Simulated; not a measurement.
# The MXene Ti3N2 with S ends: bands and core levels, part 2 of 2

Aim: core-level components, unfolded bands and work function of the MXene Ti3N2 with S ends.

DFT, PBEsol, plane-wave PAW, default files, scalar-relativistic (the session's first sound run).

So far, work function, upper face (eV): step 2 (relaxation) 5.68.

In doubt: the core-hole state may not be the lowest (step 4), which bears on core levels.

## (3) Layer-resolved bands, DOS and potential (continued)

The intensity has structure finer than the step of the table below, so its rows give means over 1 eV, whole bins alone (the curve runs from -18.3 to 1.43 eV). Peaks (eV: height): S K-beta -2.5: 100.0; S K-beta, E along x -4.4: 71.2, -1.7: 82.7; S K-beta, E along y -4.4: 71.2, -1.7: 82.7; S K-beta, E along z -2.7: 165; S L2,3 -12.2: 99.9.

Shapes are the site's partial DOS without matrix elements, which overweights lines from ligand s bands. The intensity by emission energy less the core level's binding energy, zero at the Fermi level; means over each step; 7 of 10 lines; values in % of the unpolarised maximum:

```tsv
emission energy less the core level's binding energy (eV)	S K-beta	S K-beta, E along x	S K-beta, E along y	S K-beta, E along z	S L2,3	Ti L-alpha	N K
-17	0.312	0.307	0.307	0.322	0.794	1.43	0.109
-16	0.433	0.414	0.414	0.470	1.56	6.85	0.208
-15	0.611	0.613	0.613	0.609	3.47	15.6	0.279
-14	1.04	1.21	1.21	0.704	17.6	5.79	0.245
-13	2.23	2.68	2.68	1.34	65.3	6.32	0.363
-12	2.36	2.52	2.52	2.04	86.9	8.78	0.411
-11	1.39	1.39	1.39	1.39	20.3	3.14	0.427
-10	1.31	1.34	1.34	1.27	3.19	1.50	0.630
-9	1.81	1.85	1.85	1.72	1.40	1.93	1.18
-8	3.26	3.36	3.36	3.06	0.999	5.71	4.86
-7	7.89	8.15	8.15	7.38	1.94	24.3	27.5
-6	22.7	25.6	25.6	16.8	3.49	53.0	64.1
-5	49.4	59.1	59.1	30.0	2.84	93.9	94.6
-4	65.8	67.4	67.4	62.5	2.29	74.1	51.7
-3	88.8	62.5	62.5	141	5.82	59.2	13.0
-2	90.7	78.1	78.1	116	6.00	61.1	8.50
-1	54.8	62.1	62.1	40.2	1.37	77.4	6.17
0	17.3	18.5	18.5	14.5	0.297	39.8	3.15
```

Sums over each group's atoms; left-over states aren't shared out by site. Site centres, by row:

```tsv
group	element	shell	occupied states	centre of occupied part (eV)	centre up to the window's top (eV)
layer 1	S	3s	1.778	-11.56	-11.52
layer 1	S	3p	4.319	-3.132	-2.907
layer 2	Ti	4s	0.5251	-10.46	-10.28
layer 2	Ti	3d	2.835	-4.279	-2.546
layer 3	N	2s	1.519	-14.73	-14.64
layer 3	N	2p	4.07	-5.019	-4.693
inner group	Ti	4s	0.4636	-11.1	-11.02
inner group	Ti	3d	2.789	-4.497	-2.571
inner group	N	2s	1.519	-14.73	-14.64
inner group	N	2p	4.07	-5.019	-4.693
other layers	Ti	4s	0.5251	-10.46	-10.28
other layers	Ti	3d	2.835	-4.279	-2.546
other layers	S	3s	1.778	-11.56	-11.52
other layers	S	3p	4.319	-3.132	-2.907
```

Window up to 1.4 eV. Shell moments, by row:

```tsv
element	shell	occupied states an atom	centre of occupied part (eV)	rms width of occupied part (eV)	centre up to the window's top (eV)	rms width up to the window's top (eV)
S	3s	1.778	-11.56	2.733	-11.52	2.828
S	3p	4.319	-3.132	1.796	-2.907	1.97
Ti	4s	0.5046	-10.66	4.681	-10.5	4.833
Ti	4p*	0.2162	-5.979	4.503	-5.192	4.758
Ti	3d	2.82	-4.351	3.594	-2.555	3.83
N	2s	1.519	-14.73	2.14	-14.64	2.446
N	2p	4.07	-5.019	1.352	-4.693	1.875
```

Recipe: projected DOS times atomic cross section and asymmetry factor (unpolarised light, 60° from the beam), occupied states only, Fermi edge at 20 K, a Lorentzian width of 0.1 eV growing by 0.03 eV per eV of binding energy, and a resolution of 0.1 eV. Each atom is damped by exp[−depth/(λ cos θ)], θ = 60° from the normal, λ from the universal curve. Curves are cut 10 eV under the photon energy, above any shell that the free atom's threshold puts out of reach, or at the lower edge of the window: 10.9 eV at 21.2 eV, 18.3 eV at 40.8 eV, 18.3 eV at 250 eV, 18.3 eV at 1486.7 eV and 18.3 eV at 9251.7 eV. A star in tables and legends marks shells that hold the states left over by the projection (0.9 % of the filled ones), a stand-in for orbitals that the files don't project on. Matrix elements of the solid and inelastic losses aren't modelled, nor non-dipole terms, which matter above 3 keV.

Share of each shell in the spectrum's area (%), by photon energy:

```tsv
shell	21.2 eV	40.8 eV	250 eV	1486.7 eV	9251.7 eV
S 3s	0.0	5.5	14.2	41.3	67.6
S 3p	21.6	7.8	30.4	24.8	7.4
Ti 4s	0.1	0.3	0.9	3.8	9.2
Ti 3d	34.1	52.5	32.9	8.1	0.6
N 2s	0.0	4.4	12.8	19.4	14.7
N 2p	44.2	29.5	8.6	2.3	0.3
```

Regions along c: top from 13.2 to 19.3 Å, middle from 9.6 to 13.2 Å.

States with weight above 0.08 nearest the zero at K of the zone, within the window kept, -7.4 to 1.7 eV (levels that the program groups as degenerate share a row):

```tsv
E (eV)	weight, total	weight, top	weight, middle	spin
-2.80	1.00	0.48	0.04	down
-2.80	1.00	0.48	0.04	up
-2.78	1.00	0.49	0.03	down
-2.78	1.00	0.49	0.03	up
0.71	1.00	0.14	0.71	down
0.71	1.00	0.14	0.71	up
0.76	2.00	0.40	1.19	down
0.76	2.00	0.40	1.19	up
1.67	1.00	0.42	0.16	down
1.67	1.00	0.42	0.16	up
```

States with weight above 0.08 nearest the zero at Γ of the zone, within the window kept, -7.4 to 1.7 eV (levels that the program groups as degenerate share a row):

```tsv
E (eV)	weight, total	weight, top	weight, middle	spin
-0.80	2.00	0.72	0.55	down
-0.80	2.00	0.72	0.55	up
-0.25	2.00	0.43	1.14	down
-0.25	2.00	0.43	1.14	up
0.09	1.00	0.20	0.59	down
0.09	1.00	0.20	0.59	up
0.14	2.00	0.79	0.42	down
0.14	2.00	0.79	0.42	up
0.72	2.00	0.86	0.27	down
0.72	2.00	0.86	0.27	up
```

The largest force component on a free atom is 0.083 eV/Å, so the geometry isn't quite at rest for these settings. The starting moments died away, so the state found is non-magnetic. At the Fermi level the DOS is 1.98 states/eV a cell, and on the broadened curves Ti 3d holds 74 % of the total there.

## (4) Core holes

System of this step: Ti3S2N2. The cell holds 28 atoms: 8 S, 12 Ti and 8 N. Its edges and angles: a = 6.180 Å, b = 6.180 Å, c = 22.800 Å, α = 90.0°, β = 90.0°, γ = 120.0°. It derives from Ti3N2. How the cell was made: MXene sheet; termination: S; lattice typed at the start. Regions: L1, 4 atoms (4 S); L2, 4 atoms (4 Ti); L3, 4 atoms (4 N); in, 8 atoms (4 Ti and 4 N); rest, 8 atoms (4 Ti and 4 S). Vacuum lies along c.

XPS shifts tell sites apart. Each chosen atom gets a core hole in a self-consistent pass of its own, in a cell repeated 2×2×1 to part the hole from its images.

Input file input.yaml:

```yaml
crystal:
  lattice:
    - [6.1795105903, 0.0, 0.0]
    - [-3.0897552952, 5.3516131542, 0.0]
    - [0.0, 0.0, 22.8]
  atoms:
    - { symbol: S, position: [0.3333333333, 0.1666666667, 0.6708395942] }
    - { symbol: S, position: [0.3333333333, 0.6666666667, 0.6708395942] }
    - { symbol: S, position: [0.8333333333, 0.1666666667, 0.6708395942] }
    - { symbol: S, position: [0.8333333333, 0.6666666667, 0.6708395942] }
    - { symbol: Ti, position: [0.1666666667, 0.3333333333, 0.6018696568], spin: -0.6 }
    - { symbol: Ti, position: [0.1666666667, 0.8333333333, 0.6018696568], spin: -0.6 }
    - { symbol: Ti, position: [0.6666666667, 0.3333333333, 0.6018696568], spin: -0.6 }
    - { symbol: Ti, position: [0.6666666667, 0.8333333333, 0.6018696568], spin: -0.6 }
    - { symbol: "N", position: [0.0, 0.0, 0.5527441344] }
    - { symbol: "N", position: [0.0, 0.5, 0.5527441344] }
    - { symbol: "N", position: [0.5, 0.0, 0.5527441344] }
    - { symbol: "N", position: [0.5, 0.5, 0.5527441344] }
    - { symbol: Ti, position: [0.3333333333, 0.1666666667, 0.5], spin: -0.6 }
    - { symbol: Ti, position: [0.3333333333, 0.6666666667, 0.5], spin: -0.6 }
    - { symbol: Ti, position: [0.8333333333, 0.1666666667, 0.5], spin: -0.6 }
    - { symbol: Ti, position: [0.8333333333, 0.6666666667, 0.5], spin: -0.6 }
    - { symbol: "N", position: [0.1666666667, 0.3333333333, 0.4472558656] }
    - { symbol: "N", position: [0.1666666667, 0.8333333333, 0.4472558656] }
    - { symbol: "N", position: [0.6666666667, 0.3333333333, 0.4472558656] }
    - { symbol: "N", position: [0.6666666667, 0.8333333333, 0.4472558656] }
    - { symbol: Ti, position: [0.0, 0.0, 0.3981303432], spin: -0.6 }
    - { symbol: Ti, position: [0.0, 0.5, 0.3981303432], spin: -0.6 }
    - { symbol: Ti, position: [0.5, 0.0, 0.3981303432], spin: -0.6 }
    - { symbol: Ti, position: [0.5, 0.5, 0.3981303432], spin: -0.6 }
    - { symbol: S, position: [0.3333333333, 0.1666666667, 0.3291604058] }
    - { symbol: S, position: [0.3333333333, 0.6666666667, 0.3291604058] }
    - { symbol: S, position: [0.8333333333, 0.1666666667, 0.3291604058] }
    - { symbol: S, position: [0.8333333333, 0.6666666667, 0.3291604058] }
magnetization:
  spin_polarized: true
kpoints:
  mp_grid: { grid: [6, 6, 1] }
scf:
  occupations: { method: fermi_dirac, width: 0.05 }
  n_extra_bands: 8
hamiltonian:
  xc: pbesol
  pseudopotentials: { kind: paw }
output:
  forces: true
  write_potential: true
  volumetric_format: []
  core_levels:
    shells: { Ti: "2p", S: "2p", "N": "1s" }
    counted_from: fermi_level
```

Run with:

```console
> dft run input.yaml --threads 8 --pin off --max-ram 12288MiB --backend cpu --events-out ev --progress --plain --runs-dir out
```

Elapsed: 4.4 min, on 8 threads of Arm Neoverse N1, shared host; peak memory 4.5 GiB; 35 min of CPU time.

This step gave:

```yaml
free_energy: -39839.3397 eV
energy_at_zero_smearing: -39839.2971 eV
smearing_term_ts: 0.08515 eV
fermi_energy: 2.955 eV
symmetry_operations: 48
work_function_upper_face: 5.675 eV
work_function_lower_face: 5.675 eV
```

Each level is the free energy with the hole less that without it. The electron goes to the Fermi level, so the difference is a binding energy from E_F. The hole's nearest image is 6.2 Å away.

```tsv
atom	region	shell	level (eV)	shift (eV)	potential at nucleus, shift (V)	j lines (eV)	doubts
S1	layer 1	2p	160.72	-	+0.00	161.52 / 160.31	seeded moment not kept
Ti5	layer 2	2p	454.21	-0.07	-0.39	457.95 / 452.34	seeded moment not kept
N9	layer 3	1s	394.86	-	+0.00	-	seeded moment not kept
Ti13	inner group	2p	454.28	+0.00	+0.00	458.02 / 452.41	-
```

Levels of p, d and f shells are means over their two j lines, weighted by degeneracy; the splitting comes from the atom's own solve. Shifts count from the last listed atom of each element. A higher potential at the nucleus binds core electrons more tightly, so that column is a rough initial-state shift.

The Ti 2p lines of the listed atoms alone (other atoms of the cell aren't counted), as Gaussians 0.8 eV wide, no depth weighting. The intensity by Ti 2p level; read off at these points:

Ti 2p level (eV), intensity (%) and a bar:
```
   451.00          0 
   451.50          4 #
   452.00         55 ################
   452.37        100 ##############################
   452.50         93 ############################
   453.00         19 ######
   453.50          0 
   454.00          0 
   454.50          0 
   455.00          0 
   455.50          0 
   456.00          0 
   456.50          0 
   457.00          1 
   457.50         18 #####
   458.00         50 ###############
   458.50         16 #####
   459.00          1 
   459.50          0
```

No moment survives the cycle: this start ends non-magnetic.

## (5) With r²SCAN

This step: DFT, r2SCAN, plane-wave PAW, default files, scalar-relativistic.

System of this step: Ti3S2N2. The cell holds 7 atoms: 2 S, 3 Ti and 2 N. Cell: a = 3.090 Å, b = 3.090 Å, c = 22.800 Å, α = 90.0°, β = 90.0°, γ = 120.0°. It derives from Ti3N2. How the cell was made: MXene sheet; termination: S; lattice typed at the start. Regions: L1, 1 atom (1 S); L2, 1 atom (1 Ti); L3, 1 atom (1 N); in, 2 atoms (1 Ti and 1 N); rest, 2 atoms (1 Ti and 1 S). Vacuum lies along c.

The run is repeated with r²SCAN on the same cell, to see how much the levels hang on the functional.

Input file input.yaml:

```yaml
crystal:
  lattice:
    - [3.0897552952, 0.0, 0.0]
    - [-1.5448776476, 2.6758065771, 0.0]
    - [0.0, 0.0, 22.8]
  atoms:
    - { symbol: S, position: [0.6666666667, 0.3333333333, 0.6708395942] }
    - { symbol: Ti, position: [0.3333333333, 0.6666666667, 0.6018696568], spin: -0.6 }
    - { symbol: "N", position: [0.0, 0.0, 0.5527441344] }
    - { symbol: Ti, position: [0.6666666667, 0.3333333333, 0.5], spin: -0.6 }
    - { symbol: "N", position: [0.3333333333, 0.6666666667, 0.4472558656] }
    - { symbol: Ti, position: [0.0, 0.0, 0.3981303432], spin: -0.6 }
    - { symbol: S, position: [0.6666666667, 0.3333333333, 0.3291604058] }
magnetization:
  spin_polarized: true
kpoints:
  mp_grid: { grid: [18, 18, 1] }
scf:
  occupations: { method: fermi_dirac, width: 0.05 }
  n_extra_bands: 8
hamiltonian:
  xc: r2scan
  pseudopotentials: { kind: paw }
output:
  forces: true
  write_potential: true
  volumetric_format: []
  eigenstates:
    kpoints:
      - [0.33333333, 0.33333333, 0.0]
      - [0.31666667, 0.31666667, 0.0]
      - [0.3, 0.3, 0.0]
      - [0.28333333, 0.28333333, 0.0]
      - [0.26666667, 0.26666667, 0.0]
      - [0.25, 0.25, 0.0]
      # [... 40 more points ...]
      - [0.36666667, 0.26666667, 0.0]
      - [0.35, 0.3, 0.0]
    e_range: [-8.0, 4.0]
    unfold:
      supercell_matrix: [[1, 0, 0], [0, 1, 0], [0, 0, 1]]
      layers:
        axis: 3
        edges: [0.153722, 0.422693, 0.422793, 0.577206, 0.577306, 0.846277]
```

It took 48 s on 8 threads; peak memory 1.6 GiB.

This step gave:

```
free energy               : -10106.0379 eV
energy at zero smearing   : -10106.0303 eV
smearing term TS          : 0.01522 eV
Fermi energy              : 2.991 eV
symmetry operations       : 12
work function, upper face : 5.754 eV
work function, lower face : 5.754 eV
```

A(k,E), total, spin up over k along the path and E. Zero: Fermi level.

Ten even steps from '0' (0.17 eV⁻¹) to '9' (5.03 eV⁻¹), each cell a mean:
```
666678874332123335667899988876
765444567767776798767776665457
355554566654445643455432234653
631112334667776555421000012346
344211111256566554321111121022
002344334557974211111222100110
000011222236675421000000001100
000000012586568655311100011000
000000135531113545666544310000
000002444200000243223444520000
000144342112221023322222243100
344555411331113311232222334543
334542124322222342112222234433
454211342101111124311111111354
532234422224443223553222212235
555544455442123344566655554455
555665433443234432345555556555
667764333335653344345677777766
444223332221112223333222222444
533333432100000013322222222235
122221112210001121122100001221
000000000112221100001211122100
```
Columns: k along the path (Å⁻¹) from 0 to 3.21; rows upwards: E (eV) from -7.7 to 2.44.

Peaks of A(k,E) at the labelled points: for each region the eleven nearest the zero at most, each over 6 % of that point's highest, less those above the energy where the solved bands run out; weight and spread sum the levels within three half widths or 0.3 eV, so near peaks share levels. Peaks of the spectral function, the first 40 of 80 rows:

```tsv
point	weight on	E (eV)	A (1/eV)	weight near the peak	rms spread of levels (eV)
K	total	-6.72	4.913	6	0.19
K	total	-6.36	7.654	6	0.19
K	total	-5.42	8.587	6	0.116
K	total	-4.58	7.7	8	0.305
K	total	-3.98	7.544	4	0
K	total	-3.08	6.901	4	0.011
K	total	0.78	9.91	6	0.026
K	total	1.88	9.61	8	0.203
K	total	2.26	6.613	12	0.367
K	top	-6.36	0.686	0.465	0.195
K	top	-5.4	2.293	1.42	0.088
K	top	-4.58	2.625	3.164	0.302
K	top	-3.98	3.293	1.812	0
K	top	-3.08	3.289	1.945	0.011
K	top	0.78	1.854	1.055	0.024
K	top	1.88	3.851	3.155	0.19
K	middle	-6.72	3.959	5.067	0.189
K	middle	-6.36	6.28	5.067	0.189
K	middle	-5.58	4.155	3.155	0.123
K	middle	-4.6	2.459	1.294	0
K	middle	-4.02	0.967	1.669	0.255
K	middle	0.78	6.197	3.887	0.027
K	middle	1.9	1.909	1.684	0.225
Γ	total	-7.54	3.349	2	0
Γ	total	-5.62	9.779	6	0.012
Γ	total	-4.3	6.869	4	0
Γ	total	-3.44	3.834	2	0
Γ	total	-2.38	3.699	2	0
Γ	total	-0.92	7.662	4	0
Γ	total	-0.06	11.72	10	0.162
Γ	total	0.76	8.742	6	0.144
Γ	total	1.74	8.989	6	0.086
Γ	top	-7.54	0.682	0.407	0
Γ	top	-5.6	1.707	1.039	0.012
Γ	top	-4.3	1.264	0.704	0
Γ	top	-3.44	1.459	0.822	0
Γ	top	-2.38	1.235	0.674	0
Γ	top	-0.92	2.795	1.531	0
Γ	top	-0.04	3.764	2.781	0.139
Γ	top	0.76	3.438	2.337	0.134
```

The planar mean, electrostatic potential oscillates, so the rows of the table below give means over windows of 2.41 Å about each position, cut where the curve ends. Its maxima inside the range that stand out by 2 % of the span (Å: eV): 8.2: -5.56, 9.8: -9.74, 10.6: -8.58, 12.2: -8.58, 13.0: -9.74, 14.6: -5.56. Its minima: 7.6: -8.40, 9.1: -12.3, 10.1: -10.2, 11.4: -12.5, 12.7: -10.2, 13.7: -12.3, 15.2: -8.40.

From the Fermi level. The planar mean, electrostatic potential by z; means over each step:

```tsv
z (Å)	planar mean, electrostatic potential (eV)
1.21	5.75
3.62	5.75
6.03	3.28
8.44	-8.97
10.85	-10.3
13.26	-10.0
15.67	-2.71
18.08	5.71
20.48	5.75
```

Levels are drawn here with a half width of 0.2 eV, so heights of A(k,E) don't compare between steps with other widths.

The two runs compared:

```tsv
quantity	this run	base run	difference
work function, upper face (eV)	5.7541	5.6786	0.0755
work function, lower face (eV)	5.7541	5.6786	0.0755
```

The two runs differ clearly in the work function, upper face: 5.75 eV against 5.68 eV.

The starting moments have collapsed: the run ends non-magnetic.

## (6) Other settings

This step: DFT, PBEsol, plane-wave PAW, default files, scalar-relativistic; changed: hamiltonian.pseudopotentials = {"kind": "paw", "source": "dft"}, scf.occupations.method = "cold", scf.occupations.width = 0.001.

Some settings are changed to see whether the read-outs move.

input.yaml, the sections that differ from step 5:

```yaml
scf:
  occupations: { method: cold, width: 0.001 }
  n_extra_bands: 8
hamiltonian:
  xc: pbesol
  pseudopotentials: { kind: paw, source: dft }
output:
  forces: true
  write_potential: true
  volumetric_format: []
  dos:
    projected: true
    de: 0.05
    e_range: [-30, 12]
    method: { smearing: { sigma: 0.15, scheme: gaussian } }
# crystal, magnetization, kpoints: as in step 5
```

The job ended after 61 s (8 threads; peak memory 2.4 GiB).

This step gave:

```yaml
free_energy: -9960.0253 eV
fermi_energy: 2.936 eV
gap_on_the_k_mesh: 0.01650 eV
share_of_occupied_states_in_no_projected_shell: 0.0087 of the occupied states in the window
dos_at_the_fermi_level: 2.019 states/eV/cell
work_function_upper_face: 5.673 eV
work_function_lower_face: 5.673 eV
```

The two runs compared:

```tsv
quantity	this run	base run	difference
work function, upper face (eV)	5.6727	5.6786	-0.00590
work function, lower face (eV)	5.6727	5.6786	-0.00590
DOS at the Fermi level (states/eV/cell)	2.0187	1.9796	0.0391
```

The work function move by 0.01 eV at most against the base run, so this change doesn't matter for them.

## (7) Summary of results

```
work function                                                   : 5.68 eV
Ti core shifts among the listed atoms, from the last listed one : -0.07 to +0.00 eV
```

In words: The Fermi level of the MXene Ti3N2 with S ends lies 5.68 eV below the vacuum. Core shifts: Ti -0.07 to +0.00 eV. At 21.2 eV the valence spectrum has its highest listed peaks within 10.5 eV at 1.2 eV (Ti 3d), 2.5 eV (S 3p), 4.3 eV (N 2p), 5.1 eV (N 2p) and 6.0 eV (N 2p). At 1486.7 eV the valence spectrum has its highest listed peaks within 13 eV at 2.5 eV (S 3p), 4.3 eV (S 3p), 5.2 eV (mixed, S 3p leading) and 12.1 eV (S 3s). The shell named is the one with most of the intensity, cross sections included, not always the one with most states there. In the main run, from 1486.7 eV towards hard X-rays the S 3s share grows by 26 points, as its cross section falls more slowly with photon energy than those of the shells it gains on. With r²SCAN, the work function moves from 5.68 to 5.75 eV. Small or evenly spaced maxima in the DOS and spectra can be ripples of the k-mesh.

[Logs are printed without paths, hosts, clocks, repeated set-up lines and the standing remarks that a program may print on its own settings, such as how far it seeks lower states.]

[Hosts, paths, dates, database ids (printed as entryN), source tags and the programs' standing remarks are cut or masked in the printed files.]

[Maps of the electrostatic potential energy from the program leave out the sawtooth potential of an applied field or a dipole correction, so their vacuum need not be flat; work functions include it.]
